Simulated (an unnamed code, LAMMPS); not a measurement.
# Liquid mixture of sulfolane and H2O at 300 K (192 atoms): cost and accuracy of settings, part 2 of 3

Aim: see how far forces, energy, pressure and gap of liquid mixture of sulfolane and H2O at 300 K (192 atoms) move when the settings change, and what each change costs. A setting counts as converged where the r.m.s. difference of forces stays under 1 % of the r.m.s. force.

unnamed code; Kohn-Sham DFT, PBE+D3(BJ), PAW (set soft_2), plane waves.

The cell: 28 O, 12 S, 48 C and 104 H. The network of contacts between molecules at the start is that of the classical potential that made the cell. The density was typed from a rule of thumb and may lie off the real one at this temperature. Only the Γ point is sampled, in a cell whose shortest periodic width is 13 Å.

So far. Step 4 (Dispersion off): Forces differ from the reference by 5.1 meV/Å r.m.s., 0.56 % of their size; the pressure by +0.90 GPa.

## 5. Accuracy high

The program's preset is set to high. The cutoff stays at 420 eV, so this doesn't test the plane-wave basis.

This step: Kohn-Sham DFT, PBE+D3(BJ), PAW (set soft_2), plane waves (unnamed code).

File input.yaml:

```yaml
crystal:
  lattice:
    - [12.6398, 0.0, 0.0]
    - [0.0, 12.6398, 0.0]
    - [0.0, 0.0, 12.6398]
  atoms:
    [... the 192 atom lines of step 3 ...]
kpoints:
  mp_grid: { grid: [1, 1, 1] }
hamiltonian:
  xc: pbe
  dispersion: d3bj
scf:
  occupations: { method: fixed }
output:
  forces: true
  stress: true
  populations: true
  dos:
    method: { smearing: { sigma: 0.1 } }
    de: 0.1
    projected: { site_lists: { C: [C], H: [H], O: [O], S: [S] } }
  eigenvalues: true
accuracy: high
```

The run is started by

```bash
> dft run input.yaml --threads 8 --pin off --max-ram 15872MiB --backend cpu --events-out ev --progress --plain --runs-dir out
```

Numbers of over 12 decimals in the logs are rounded to 6 here.

Output:

```text
[...]
Crystal: 192 atoms, lattice volume = 2019.392 Å³
Basis set: ecut = 420 eV, 39607 PW (Γ), exchange–correlation on 200×200×200 points (8 copies of the dense FFT grid, shifted against one another)
Bands: 460, of which v1, the nominal top of the filled ones, is band 268 counted from 1 (267 counted from 0)
Symmetry: 1 space group operations
[...]
k-points: 1
[...]
SCF iter   1: F=—  HF=-40413.819386 eV  |F-HF|=—  |Δ(HF+E_count)|=         —  Δρ=6.92e-3  dr2=1.29e0  ethr=1.77e-3  ⟨swp⟩=5.0  Hψ=1729  notcnv=0  defer=189
[...]
SCF iter  12: F=—  HF=-40413.425348 eV  |F-HF|=—  |Δ(HF+E_count)|=  2.11e-10  Δρ=4.74e-7  dr2=4.37e-9  ethr=3.96e-12  ⟨swp⟩=2.0  Hψ=543  notcnv=0
SCF iter  13: F=-40413.425348 eV  HF=-40413.425348 eV  |F-HF|=8.73e-11  |Δ(HF+E_count)|=    0.00e0  Δρ=1.35e-7  dr2=4.25e-10  ethr=1.00e-12  ⟨swp⟩=4.0  Hψ=1149  notcnv=0
SCF 1 converged in 13 iterations: F = -40413.425348 eV  dr2 = 4.25e-10
[...]
SCF converged after 13 iterations
Free energy (F): -40413.425348 eV
[...]
Internal energy: -40413.425348 eV  (E = F + TS)
E sigma→0 (E₀):  -40413.425348 eV
Fermi energy:    -0.172587 eV
[...]
Σ components = -40413.425348   (vs F -40413.425348, Δ=0.00e0)
--- Forces (eV/Å), atoms counted from 1 ---
  atom   1  O      0.20538167    -0.90137518    -0.76037031
  atom   2  S      0.29747679    -0.39134293    -0.28118474
  atom   3  O      0.71983682    -0.34811734     0.25848518
  atom   4  C     -0.32523125    -0.12905896     0.78091904
[...]
atom 192  H      0.94820448    -0.63782520    -0.55135971
  max |Σ_I F_I| component: 9.55e-6 eV/Å
--- Stress (GPa, compression-positive) ---
        3.955897      -0.148004       0.095097
       -0.148004       5.003822      -0.671636
        0.095098      -0.671635       3.682025
  P = ⅓ Tr σ = 4.2139 GPa (42.139 kbar)
--- Band table (eV) ---
[...]
--- Löwdin populations: 192 sites ---
  site symbol       q [e]
     0      O      6.7553
     1      S      3.8735
     2      O      6.7591
[...]
191      H      0.6215
  spilling = 0.018122 (of n_electrons = 536.000000)
```

The job ended after 10 s (8 threads of Intel Xeon 6975P-C (Granite Rapids), shared host; peak memory 3.1 GiB).

Forces differ from the reference by 0.008 meV/Å r.m.s., 8.0e-4 % of their size, well within a tolerance of 1 %.

## 6. Cutoff 500 eV

A higher cutoff tests whether the basis of the reference is converged. It goes from 420 to 500 eV.

input.yaml, the sections that differ from step 5:

```yaml
output:
  forces: true
  stress: true
  populations: intrinsic
  dos:
    method: { smearing: { sigma: 0.15 } }
    de: 0.1
    projected: { site_lists: { C: [C], H: [H], O: [O], S: [S] } }
  eigenvalues: true
basis:
  ecutwfc: "500 eV"
# crystal, kpoints, hamiltonian, scf: as in step 5
# accuracy: removed
```

Output:

```text
[...]
Crystal: 192 atoms, lattice volume = 2019.392 Å³
Basis set: ecut = 500 eV, 51435 PW (Γ), exchange–correlation on 192×192×192 points (8 copies of the dense FFT grid, shifted against one another)
Bands: 460, of which v1, the nominal top of the filled ones, is band 268 counted from 1 (267 counted from 0)
Symmetry: 1 space group operations
[...]
k-points: 1
[...]
SCF iter   1: F=—  HF=-40414.320443 eV  |F-HF|=—  |Δ(HF+E_count)|=         —  Δρ=7.05e-3  dr2=1.30e0  ethr=1.77e-3  ⟨swp⟩=5.0  Hψ=1729  notcnv=0  defer=189
[...]
SCF iter  10: F=—  HF=-40413.928190 eV  |F-HF|=—  |Δ(HF+E_count)|=   4.25e-8  Δρ=2.48e-6  dr2=1.24e-7  ethr=1.36e-10  ⟨swp⟩=2.0  Hψ=543  notcnv=0  defer=189
SCF iter  11: F=-40413.928190 eV  HF=-40413.928190 eV  |F-HF|=8.24e-9  |Δ(HF+E_count)|=   1.27e-8  Δρ=9.99e-7  dr2=2.10e-8  ethr=1.87e-11  ⟨swp⟩=18.0  Hψ=3520  notcnv=0
SCF 1 converged in 11 iterations: F = -40413.928190 eV  dr2 = 2.10e-8
[...]
SCF converged after 11 iterations
Free energy (F): -40413.928190 eV
[...]
Internal energy: -40413.928190 eV  (E = F + TS)
E sigma→0 (E₀):  -40413.928190 eV
Fermi energy:    -0.173020 eV
[...]
Σ components = -40413.928190   (vs F -40413.928190, Δ=0.00e0)
--- Forces (eV/Å), atoms counted from 1 ---
  atom   1  O      0.20521348    -0.90096946    -0.75981476
  atom   2  S      0.29720171    -0.39092456    -0.28084341
  atom   3  O      0.71901893    -0.34778050     0.25880822
  atom   4  C     -0.32507405    -0.13577872     0.78668538
[...]
atom 192  H      0.95448565    -0.64518396    -0.55401277
  max |Σ_I F_I| component: 5.18e-5 eV/Å
--- Stress (GPa, compression-positive) ---
        3.939907      -0.149246       0.091273
       -0.149246       4.985840      -0.670680
        0.091273      -0.670679       3.660327
  P = ⅓ Tr σ = 4.1954 GPa (41.954 kbar)
--- Band table (eV) ---
[...]
--- intrinsic populations: 192 sites ---
  site symbol       q [e]
     0      O      6.9171
     1      S      3.9261
     2      O      6.9190
[...]
191      H      0.6305
  spilling = 0.000000 (of n_electrons = 536.000000)
```

Wall time 11 s (8 threads); peak memory 3.6 GiB.

Forces differ from the reference by 4.3 meV/Å r.m.s., 0.48 % of their size, within a tolerance of 1 %; the energy by -2.6 meV/atom.

## 7. Functional BLYP+D3(BJ)

BLYP pairs Becke exchange with LYP correlation, a common choice for molecules and liquids; it tends to underbind solids. Besides, the parameters of the dispersion term change with the functional.

This step: Kohn-Sham DFT, BLYP+D3(BJ), PAW (set soft_2), plane waves (unnamed code).

input.yaml, the sections that differ from step 6:

```yaml
hamiltonian:
  xc: blyp
  dispersion: d3bj
output:
  forces: true
  stress: true
  populations: intrinsic
  dos:
    method: { smearing: { sigma: 0.1 } }
    de: 0.1
    projected: { site_lists: { C: [C], H: [H], O: [O], S: [S] } }
  eigenvalues: true
# crystal, kpoints, scf: as in step 6
# basis: removed
```

Output:

```text
[...]
Crystal: 192 atoms, lattice volume = 2019.392 Å³
Basis set: ecut = 420 eV, 39607 PW (Γ), exchange–correlation on 180×180×180 points (8 copies of the dense FFT grid, shifted against one another)
Bands: 460, of which v1, the nominal top of the filled ones, is band 268 counted from 1 (267 counted from 0)
Symmetry: 1 space group operations
[...]
k-points: 1
[...]
SCF iter   1: F=—  HF=-44012.817399 eV  |F-HF|=—  |Δ(HF+E_count)|=         —  Δρ=1.67e-1  dr2=3.01e2  ethr=1.77e-3  ⟨swp⟩=21.0  Hψ=5038  notcnv=0  defer=190
[...]
SCF iter  16: F=—  HF=-40564.703158 eV  |F-HF|=—  |Δ(HF+E_count)|=   3.77e-7  Δρ=3.23e-6  dr2=2.02e-7  ethr=1.12e-10  ⟨swp⟩=3.0  Hψ=575  notcnv=0  defer=190
SCF iter  17: F=-40564.703158 eV  HF=-40564.703158 eV  |F-HF|=3.79e-8  |Δ(HF+E_count)|=   2.88e-8  Δρ=1.94e-6  dr2=7.00e-8  ethr=1.87e-11  ⟨swp⟩=24.0  Hψ=4416  notcnv=0
SCF 1 converged in 17 iterations: F = -40564.703158 eV  dr2 = 7.00e-8
[...]
SCF converged after 17 iterations
Free energy (F): -40564.703158 eV
[...]
Internal energy: -40564.703158 eV  (E = F + TS)
E sigma→0 (E₀):  -40564.703158 eV
Fermi energy:    0.014015 eV
[...]
Σ components = -40564.703158   (vs F -40564.703158, Δ=0.00e0)
--- Forces (eV/Å), atoms counted from 1 ---
  atom   1  O      0.12835046    -1.05442837    -0.90900387
  atom   2  S      0.39201376    -0.59669227    -0.34648376
  atom   3  O      0.93395555    -0.38751439     0.35219778
  atom   4  C     -0.50329602    -0.29329798     1.09486861
[...]
atom 192  H      0.98699028    -0.71376155    -0.55916904
  max |Σ_I F_I| component: 1.21e-4 eV/Å
--- Stress (GPa, compression-positive) ---
        4.291531      -0.223907      -0.115394
       -0.223906       5.315427      -0.685397
       -0.115394      -0.685398       3.785432
  P = ⅓ Tr σ = 4.4641 GPa (44.641 kbar)
--- Band table (eV) ---
[...]
--- intrinsic populations: 192 sites ---
  site symbol       q [e]
     0      O      6.9272
     1      S      3.9077
     2      O      6.9292
[...]
191      H      0.6307
  spilling = -0.000000 (of n_electrons = 536.000000)
```

The job ended after 15 s (8 threads; peak memory 3 GiB).

Forces differ from the reference by 145 meV/Å r.m.s., 16 % of their size; the pressure by +0.25 GPa and the gap by +0.036 eV. It took 15 s and 17 cycles; the reference's time can't be set against it, since the two runs asked for unlike analyses.

## 8. Functional RPBE+D3(BJ)

This functional strengthens the gradient correction of exchange, which tends to weaken binding against PBE. Besides, the parameters of the dispersion term change with the functional.

This step: Kohn-Sham DFT, RPBE+D3(BJ), PAW (set soft_2), plane waves (unnamed code).

input.yaml, the sections that differ from step 7:

```yaml
hamiltonian:
  xc: rpbe
  dispersion: d3bj
output:
  forces: true
  stress: true
  populations: true
  dos:
    method: { smearing: { sigma: 0.08 } }
    de: 0.1
    projected: { site_lists: { C: [C], H: [H], O: [O], S: [S] } }
  eigenvalues: true
# crystal, kpoints, scf: as in step 7
```

Output:

```text
[...]
Crystal: 192 atoms, lattice volume = 2019.392 Å³
Basis set: ecut = 420 eV, 39607 PW (Γ), exchange–correlation on 180×180×180 points (8 copies of the dense FFT grid, shifted against one another)
Bands: 460, of which v1, the nominal top of the filled ones, is band 268 counted from 1 (267 counted from 0)
Symmetry: 1 space group operations
[...]
k-points: 1
[...]
SCF iter   1: F=—  HF=-40604.599076 eV  |F-HF|=—  |Δ(HF+E_count)|=         —  Δρ=8.51e-3  dr2=1.72e0  ethr=1.77e-3  ⟨swp⟩=5.0  Hψ=1730  notcnv=0  defer=189
[...]
SCF iter  10: F=—  HF=-40604.118120 eV  |F-HF|=—  |Δ(HF+E_count)|=   1.81e-7  Δρ=2.29e-6  dr2=1.04e-7  ethr=1.22e-10  ⟨swp⟩=2.0  Hψ=543  notcnv=0  defer=189
SCF iter  11: F=-40604.118120 eV  HF=-40604.118120 eV  |F-HF|=2.56e-8  |Δ(HF+E_count)|=   3.97e-8  Δρ=1.13e-6  dr2=2.44e-8  ethr=1.87e-11  ⟨swp⟩=18.0  Hψ=3512  notcnv=0
SCF 1 converged in 11 iterations: F = -40604.118120 eV  dr2 = 2.44e-8
[...]
SCF converged after 11 iterations
Free energy (F): -40604.118120 eV
[...]
Internal energy: -40604.118120 eV  (E = F + TS)
E sigma→0 (E₀):  -40604.118120 eV
Fermi energy:    -0.034118 eV
[...]
Σ components = -40604.118120   (vs F -40604.118120, Δ=0.00e0)
--- Forces (eV/Å), atoms counted from 1 ---
  atom   1  O      0.13045501    -0.98395287    -0.85828464
  atom   2  S      0.12753927    -0.14974920    -0.24447430
  atom   3  O      0.87741284    -0.34988812     0.35372873
  atom   4  C     -0.31314246    -0.19858884     0.88434843
[...]
atom 192  H      1.03388305    -0.69179274    -0.57250585
  max |Σ_I F_I| component: 4.73e-5 eV/Å
--- Stress (GPa, compression-positive) ---
        3.887433      -0.115813       0.167402
       -0.115813       5.029514      -0.647116
        0.167403      -0.647116       3.696501
  P = ⅓ Tr σ = 4.2045 GPa (42.045 kbar)
--- Band table (eV) ---
[...]
--- Löwdin populations: 192 sites ---
  site symbol       q [e]
     0      O      6.7568
     1      S      3.8706
     2      O      6.7618
[...]
191      H      0.6207
  spilling = 0.018550 (of n_electrons = 536.000000)
```

The job ended after 9.2 s (8 threads; peak memory 3 GiB).

Forces differ from the reference by 73 meV/Å r.m.s., 8.0 % of their size; the gap by +0.069 eV.

## 9. Support functions high

With localised support functions most steps grow linearly with size, though the diagonalisation grows faster unless the density matrix is cut; this run measures error and cost at this size. Besides, the program derives a nominal cutoff of 631 eV for this run, against the reference's 420.

This step: Kohn-Sham DFT, PBE+D3(BJ), PAW (set soft_2), localised support functions (high) (unnamed code).

input.yaml, as its differences from that of step 8:

```diff
@@ -10,3 +10,3 @@
 hamiltonian:
-  xc: rpbe
+  xc: pbe
   dispersion: d3bj
@@ -14,2 +14,4 @@
   occupations: { method: fixed }
+  eigensolver: { kind: { support_functions: { accuracy: high } } }
+  max_iter: 150
 output:
```

Output:

```text
Warning: scf.eigensolver.kind.support_functions: disabling space-group detection — the functions' gradient is summed over unrotated k-points, so no spatial operation reduces the k-mesh or symmetrises the density; time reversal is kept, so that k and −k are solved as one point where they differ and the mesh holds both, and exact exchange and, on two spinor components, a DFT+U term hold to it where the run has them: [...]
Warning: basis.ecutwfc = 631 eV, auto-derived: no grid that the accuracy of the support functions lays serves the files at the lower one that their records recommend; a deck with other species or settings can derive another value
settings of this run that can trade accuracy for cost: scf.eigensolver.kind.support_functions [...]
[...]
Crystal: 192 atoms, lattice volume = 2019.392 Å³
Basis set: ecut = 631 eV, 72743 PW (Γ), exchange–correlation on 250×250×250 points (8 copies of the dense FFT grid, shifted against one another)
Bands: 322, of which v1, the nominal top of the filled ones, is band 268 counted from 1 (267 counted from 0)
Symmetry: 1 space group operations
k-points: 1
[...]
SCF iter   1: F=—  HF=-40490.734121 eV  |F-HF|=—  |Δ(HF+E_count)|=         —  Δρ=1.24e-1  dr2=4.06e2  ethr=1.00e-1
[...]
SCF iter  18: F=—  HF=-40414.179051 eV  |F-HF|=—  |Δ(HF+E_count)|=   6.75e-4  Δρ=1.19e-6  dr2=3.60e-8  ethr=1.36e-11  κ⁻¹=3.0e-5(r=7)
SCF iter  19: F=-40414.179438 eV  HF=-40414.179438 eV  |F-HF|=1.11e-9  |Δ(HF+E_count)|=   3.87e-4  Δρ=6.65e-7  dr2=1.51e-8  ethr=6.72e-12
SCF 1 converged in 19 iterations: F = -40414.183431 eV  dr2 = 1.51e-8
[...]
output.dos: on the support functions the solved levels are converged up to 6.469 eV from the Fermi level, so that the curves end at 6.017 eV, below the run's highest bands: a larger scf.n_extra_bands or scf.max_iter (beside forces or a stress its default or more) can extend them
SCF converged after 19 iterations
Stability not checked: this state was not tested for a lower state beside it, because the mixer in use, unlike msr1, does not test its closes by its own steps (another_mixer; see scf.mixing.algorithm and scf.lower_state_search)
Free energy (F): -40414.183431 eV
[...]
Internal energy: -40414.183431 eV  (E = F + TS)
E sigma→0 (E₀):  -40414.183431 eV
Fermi energy:    -0.173511 eV
[...]
Σ components = -40414.183431   (vs F -40414.183431, Δ=0.00e0)
--- Forces (eV/Å), atoms counted from 1 ---
  atom   1  O      0.20692772    -0.89769691    -0.75686988
  atom   2  S      0.29853406    -0.39349024    -0.28158354
  atom   3  O      0.71498787    -0.34698986     0.25699620
  atom   4  C     -0.32566878    -0.13561381     0.78733749
[...]
atom 192  H      0.96123249    -0.65260339    -0.55706495
  max |Σ_I F_I| component: 1.87e-3 eV/Å
--- Stress (GPa, compression-positive) ---
        3.922873      -0.149071       0.089710
       -0.149071       4.968272      -0.670511
        0.089710      -0.670511       3.641638
  P = ⅓ Tr σ = 4.1776 GPa (41.776 kbar)
--- Band table (eV) ---
[...]
--- Löwdin populations: 192 sites ---
  site symbol       q [e]
     0      O      6.7548
     1      S      3.8739
     2      O      6.7587
[...]
191      H      0.6216
  spilling = 0.018136 (of n_electrons = 536.000000)
[...]
```

The job ended after 3.7 min (8 threads; peak memory 13 GiB; 29 min of CPU time).

The program notes that the band table was not solved further than the SCF left it and it switched symmetry off.

Keys that differ from the reference: support_functions.accuracy = "high" and scf.max_iter = 150.

Forces differ from the reference by 6.0 meV/Å r.m.s., 0.66 % of their size, within a tolerance of 1 %; the energy by -3.9 meV/atom and the pressure by -0.036 GPa. It took 3.7 min and 19 cycles; the reference's time can't be set against it, since the two runs asked for unlike analyses.

## 10. A repeat

The input is that of the reference in all keys that bear on the result, so the run is a repeat.

This step: Kohn-Sham DFT, PBE+D3(BJ), PAW (set soft_2), plane waves (unnamed code).

input.yaml, the sections that differ from step 9:

```yaml
scf:
  occupations: { method: fixed }
output:
  forces: true
  stress: true
  populations: intrinsic
  dos:
    method: { smearing: { sigma: 0.1 } }
    de: 0.1
    projected: { site_lists: { C: [C], H: [H], O: [O], S: [S] } }
  eigenvalues: true
# crystal, kpoints, hamiltonian: as in step 9
```

Output:

```text
[...]
Crystal: 192 atoms, lattice volume = 2019.392 Å³
Basis set: ecut = 420 eV, 39607 PW (Γ), exchange–correlation on 180×180×180 points (8 copies of the dense FFT grid, shifted against one another)
Bands: 460, of which v1, the nominal top of the filled ones, is band 268 counted from 1 (267 counted from 0)
Symmetry: 1 space group operations
[...]
k-points: 1
[...]
SCF iter   1: F=—  HF=-40413.819100 eV  |F-HF|=—  |Δ(HF+E_count)|=         —  Δρ=6.92e-3  dr2=1.29e0  ethr=1.77e-3  ⟨swp⟩=5.0  Hψ=1729  notcnv=0  defer=189
[...]
SCF iter  10: F=—  HF=-40413.425348 eV  |F-HF|=—  |Δ(HF+E_count)|=   1.88e-8  Δρ=2.45e-6  dr2=1.23e-7  ethr=1.29e-10  ⟨swp⟩=2.0  Hψ=543  notcnv=0  defer=188
SCF iter  11: F=-40413.425348 eV  HF=-40413.425348 eV  |F-HF|=1.01e-8  |Δ(HF+E_count)|=   6.99e-9  Δρ=1.04e-6  dr2=2.17e-8  ethr=1.87e-11  ⟨swp⟩=18.0  Hψ=3492  notcnv=0
SCF 1 converged in 11 iterations: F = -40413.425348 eV  dr2 = 2.17e-8
[...]
SCF converged after 11 iterations
Free energy (F): -40413.425348 eV
[...]
Internal energy: -40413.425348 eV  (E = F + TS)
E sigma→0 (E₀):  -40413.425348 eV
Fermi energy:    -0.172641 eV
[...]
Σ components = -40413.425348   (vs F -40413.425348, Δ=0.00e0)
--- Forces (eV/Å), atoms counted from 1 ---
  atom   1  O      0.20538355    -0.90136839    -0.76036505
  atom   2  S      0.29748400    -0.39133970    -0.28118075
  atom   3  O      0.71984277    -0.34811717     0.25848754
  atom   4  C     -0.32523364    -0.12906591     0.78091655
[...]
atom 192  H      0.94823169    -0.63786444    -0.55137029
  max |Σ_I F_I| component: 4.98e-5 eV/Å
--- Stress (GPa, compression-positive) ---
        3.955888      -0.148002       0.095110
       -0.148002       5.003803      -0.671637
        0.095110      -0.671637       3.682017
  P = ⅓ Tr σ = 4.2139 GPa (42.139 kbar)
--- Band table (eV) ---
[...]
--- intrinsic populations: 192 sites ---
  site symbol       q [e]
     0      O      6.9174
     1      S      3.9257
     2      O      6.9193
[...]
191      H      0.6303
  spilling = -0.000000 (of n_electrons = 536.000000)
```

It took 9.4 s on 8 threads; peak memory 3 GiB; 67 s of CPU time.

Forces differ from the reference by 0 meV/Å r.m.s., 0 % of their size.

## 11. What each setting buys

Each row is set against the plane-wave reference (Kohn-Sham DFT, PBE+D3(BJ), PAW (set soft_2), plane waves; r.m.s. force component 0.911 eV/Å). Energies are set beside the reference only for runs with its functional, potentials and electron count. The program adds a Pulay correction for the finite basis to its stress, so pressure follows the cutoff otherwise than in a code without one. Times are for 8 threads of Intel Xeon 6975P-C (Granite Rapids), shared host. The reference's time includes grids, which some other runs skip.

```tsv
run	Δ force, r.m.s. (meV/Å)	share of r.m.s. force (%)	Δ energy (meV/atom)	Δ pressure (GPa)	Δ gap (eV)	cycles	time	host memory (GiB)
reference	-	-	-	-	-	11	9.6 s	3.0
dispersion off	5.06	0.555	-	0.902	0	11	9.1 s	3.0
accuracy high	0.008	8.0e-4	0	0	0	13	10 s	3.1
cutoff 500 eV	4.35	0.477	-2.62	-0.0185	6.0e-4	11	11 s	3.6
functional BLYP+D3(BJ)	145	15.9	-	0.250	0.0365	17	15 s	3.0
functional RPBE+D3(BJ)	72.8	7.99	-	-0.0094	0.0692	11	9.2 s	3.0
support functions high	5.97	0.655	-3.95	-0.0363	5.0e-4	19	3.7 min	13
repeat of the reference	0	0	0	0	0	11	9.4 s	3.0
```

(Continued in part 3 of 3.)

[Logs are printed without paths, hosts, clocks, repeated set-up lines and the standing remarks that a program may print on its own settings, such as how far it seeks lower states.]

[Hosts, paths, dates, database ids (printed as entryN), source tags and the programs' standing remarks are cut or masked in the printed files.]
